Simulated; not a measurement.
# Band gap of AlN polytypes against hexagonality: a straight line tested on 8H and 2H, and the well formed by a cubic inclusion in 4H

A stacking mistake in AlN can leave a thin cubic slab inside a hexagonal crystal. If the slab has the smaller gap it can trap electrons and shift the light of an ultraviolet emitter. I want to know whether the share of hexagonal layers alone fixes the gap, and how strongly such a slab binds an electron. 2H is the ordinary form of AlN, and 3C and 4H are known from thin films. I treat every stacking here as an ideal bulk crystal, without strain from a substrate.

## Why a line, and where it should fail

A layer is hexagonal if its two neighbours lie directly over each other, and cubic otherwise. I call the hexagonal share X and the gap Y. In 8H, stacked ABCABACB, two layers of eight are hexagonal, so h* = 0.25.

Runs of cubic stacking act as wells for the lowest conduction state of 3C. More hexagonal layers mean shorter runs and stronger confinement, so the gap should rise with X. This gives the direction only. The straight line is the empirical rule of Choyke, Hamilton and Patrick:

Y = a + bX

It presumes that the same conduction valley stays lowest throughout. In AlN that cannot hold to the end: 3C has an indirect gap, with its conduction minimum at X of the cubic zone, while 2H has a direct gap at Γ. I therefore fit only up to 4H, withhold 8H as a test, and extrapolate to 2H to see the size of the failure.

| quantity | symbol | value | unit | origin |
| --- | --- | --- | --- | --- |
| hexagonality of 8H (ABCABACB) | h^* | 0.25 | – | counted from the sequence |
| thickness of a cubic inclusion | L | 2 | nm | chosen condition |
| mass along the stacking axis, assumed | m^* | 0.4 | m₀ | chosen condition |

Constants: ħ^2/2m_0 = 3.81 eV Å².

The gaps to be fitted are computed with r2SCAN, each for a relaxed cell.

Gap Y against the hexagonality X; u = X less its mean, w = Y less its mean; the sums of the last two columns are S_xx and S_xy (computed: unnamed code, plane waves, PAW, r2SCAN, cell and atoms relaxed, smallest gap on the mesh and on lines of high symmetry):

| stacking | X | Y (eV) | u | w | u² | u·w |
| --- | --- | --- | --- | --- | --- | --- |
| 3C | 0.000 | 3.934 | −0.3083 | −0.4398 | 0.09505 | 0.13559 |
| 6H | 0.333 | 4.435 | 0.0247 | 0.0612 | 0.00061 | 0.00151 |
| 15R | 0.400 | 4.464 | 0.0917 | 0.0902 | 0.00841 | 0.00827 |
| 4H | 0.500 | 4.662 | 0.1917 | 0.2882 | 0.03675 | 0.05525 |
| sum | 1.233 | 17.495 |  |  | 0.14082 | 0.20062 |
| mean | 0.3083 | 4.3738 |  |  |  |  |

## The fit

Minimising the sum of squared residuals gives the slope from the sums in the table, and the line passes through the mean point:

b = S_xy/S_xx = 0.20062/0.14082 = 1.425 eV

a = Ȳ − bX̄ = 4.3738 − 1.425 × 0.3083 = 3.9345 eV

Residuals of the line, Y less (intercept + slope × X) (arithmetic):

| X | Y | line | residual |
| --- | --- | --- | --- |
| 0.000 | 3.934 | 3.9345 | −0.0005 |
| 0.333 | 4.435 | 4.4090 | 0.0260 |
| 0.400 | 4.464 | 4.5045 | −0.0405 |
| 0.500 | 4.662 | 4.6470 | 0.0150 |

I square the four residuals, add them, divide by n − 2 = 2 because two constants were fitted, and take the root:

s = √(Σrᵢ²/(n − 2)) = 0.036 eV

The largest residual belongs to 15R. Its longest cubic run is two layers, as in 6H, and its computed gap is only 0.029 eV above that of 6H, where the line asks for roughly 0.10 eV. This suggests that the longest run matters as well as the hexagonal share.

For 8H and 2H, neither of which entered the fit:

E* = a + bh* = 3.9345 + 1.425 × 0.25 = 4.291 eV

E₂H = a + b = 3.9345 + 1.425 = 5.359 eV

## A cubic slab in 4H

Half the layers of 4H are hexagonal, so its gap exceeds that of 3C on the line by

ΔE = b/2 = 1.425/2 = 0.713 eV

r2SCAN understates all these gaps by a similar amount, so this difference is safer than either gap. I assign all of it to the conduction band, V₀ = ΔE, which neglects the valence offset. I also take a flat well and one assumed mass on both sides.

With infinite walls, half a wavelength fits into L = 2 nm = 20 Å:

E∞ = (ħ²/2m₀)(π/L)²/(m*/m₀) = 3.81 × (π/20)²/0.4 = 0.235 eV

For finite walls, the even state cos kz inside must join a decaying exponential outside. With u = kL/2, matching value and slope gives u tan u = √(u₀² − u²), which reduces to

u = u₀ cos u

u₀ = (π/2)√(V₀/E∞) = (π/2)√(0.713/0.235) = 2.74

I find the root by bisection: u − u₀ cos u is negative at 0 and positive at π/2, and halving the interval leads to u = 1.14. Repeated substitution into u₀ cos u does not settle here, because the slope at the root, u₀ sin u, is greater than 1 in size.

The state lies V₀(u/u₀)² above the well bottom, so its binding energy below the 4H band edge is

E_b = ΔE[1 − (u/u₀)²] = 0.713 × [1 − (1.14/2.74)²] = 0.590 eV

The confinement energy is thus roughly 0.12 eV. A mass wrong by a third would change it by only a few hundredths of an eV.

The flat well is the weaker assumption. 4H is polar along the stacking axis and ideal 3C is not, so charge collects at the boundaries. If the surrounding 4H is free of field, continuity of the displacement gives a field ΔP/(ε₀ε_r) in the slab. If I assume a relative permittivity of roughly 10 for illustration, each 0.01 C/m² of polarisation step tilts the well by roughly 0.2 eV across 2 nm. A step of roughly 0.03 C/m² would make the tilt as large as the depth. The 0.590 eV is therefore an estimate for the untilted well only, with no test here.

| step | symbol | value | unit |
| --- | --- | --- | --- |
| slope | b | 1.425 | eV |
| gap at zero hexagonality, from the line | a | 3.9345 | eV |
| scatter about the line | s | 0.036 | eV |
| gap of 8H | E^* | 4.291 | eV |
| gap of 2H by the same line | E_2H | 5.359 | eV |
| gap difference between 4H and 3C on the line | ΔE | 0.713 | eV |
| confinement energy with infinite walls | E_∞ | 0.235 | eV |
| well-strength parameter, all of ΔE taken in the conduction band | u_0 | 2.74 | – |
| root of u = u₀ cos u | u | 1.14 | – |
| binding energy of the lowest state below the barrier | E_b | 0.590 | eV |

## Against the full calculation

The references are r2SCAN gaps computed in the same way as the fitted ones. They test the line, not the functional.

| quantity | this estimate | held against | unit | estimate less reference |
| --- | --- | --- | --- | --- |
| gap of 8H | 4.291 | 4.258 (a) | eV | +0.033 (+0.8 %) |
| gap of 2H, extrapolated | 5.359 | 4.874 (a) | eV | +0.49 (+10.0 %) |

(a) Full calculation: unnamed code, plane waves, PAW, r2SCAN, cell and atoms relaxed, smallest gap on the mesh and on lines of high symmetry.

For 8H the line is 0.033 eV too high, which is within its own scatter: agreement. This is an interpolation between 3C and 6H, whose gaps differ by roughly 0.50 eV, so the hexagonal share does carry most of the change there.

For 2H the line is 0.49 eV too high. Scatter in the fitted points cannot account for that. It leaves the slope uncertain by s/√S_xx, roughly 0.1 eV, and 2H lies about 0.7 from the mean X, which makes an error of roughly 0.07 eV.

The change of valley has the right sign. The smallest gap follows whichever valley is lower, so a Γ state that comes to lie below the rising valley of the cubic runs can only pull the gap under the line. The full calculation shows that this is the cause: the Γ state hardly moves along the series, and the rising valley passes it between 4H and 9R, which is two thirds hexagonal. In 2H that valley lies roughly 5.6 eV above the valence band top, higher than the line, so a flattening of the valley itself is not to blame. The failure does not yet show at 9R, which was computed in the same way and also left out of the fit. Its gap is already direct, but lies below the line by less than the scatter s, because the two valleys are still close in energy there. The large miss develops between 9R and 2H, where the line keeps rising and the Γ state does not.

The hexagonal share alone therefore fixes the r2SCAN gap up to 4H to within a few hundredths of an eV. The line still meets 9R within its scatter, where the two valleys lie close together, but it must not be used for 2H. A cubic slab 2 nm thick in 4H binds an electron by 0.590 eV in the flat-well model, a figure that remains untested.

Measured cost of this study's runs, whether or not they are used above (cell relaxation and bands, r2SCAN, AlN, cutoff 600 eV), on shared hosts:

| atoms | k-mesh | hardware | wall time |
| --- | --- | --- | --- |
| 2 | 13×13×13 | 4 threads of Arm Neoverse V1 | 7.8 s |
| 16 | 12×12×2 | 4 threads of Arm Neoverse V1 | 2.4 min |
| 12 | 12×12×3 | 4 threads of Arm Neoverse V1 | 65 s |
| 10 | 12×12×12 | 4 threads of Arm Neoverse V1 | 3.2 min |
| 8 | 12×12×4 | 4 threads of Arm Neoverse V1 | 60 s |
| 6 | 12×12×12 | 4 threads of Arm Neoverse N1 | 2.9 min |
| 4 | 12×12×7 | 4 threads of Arm Neoverse N1 | 41 s |
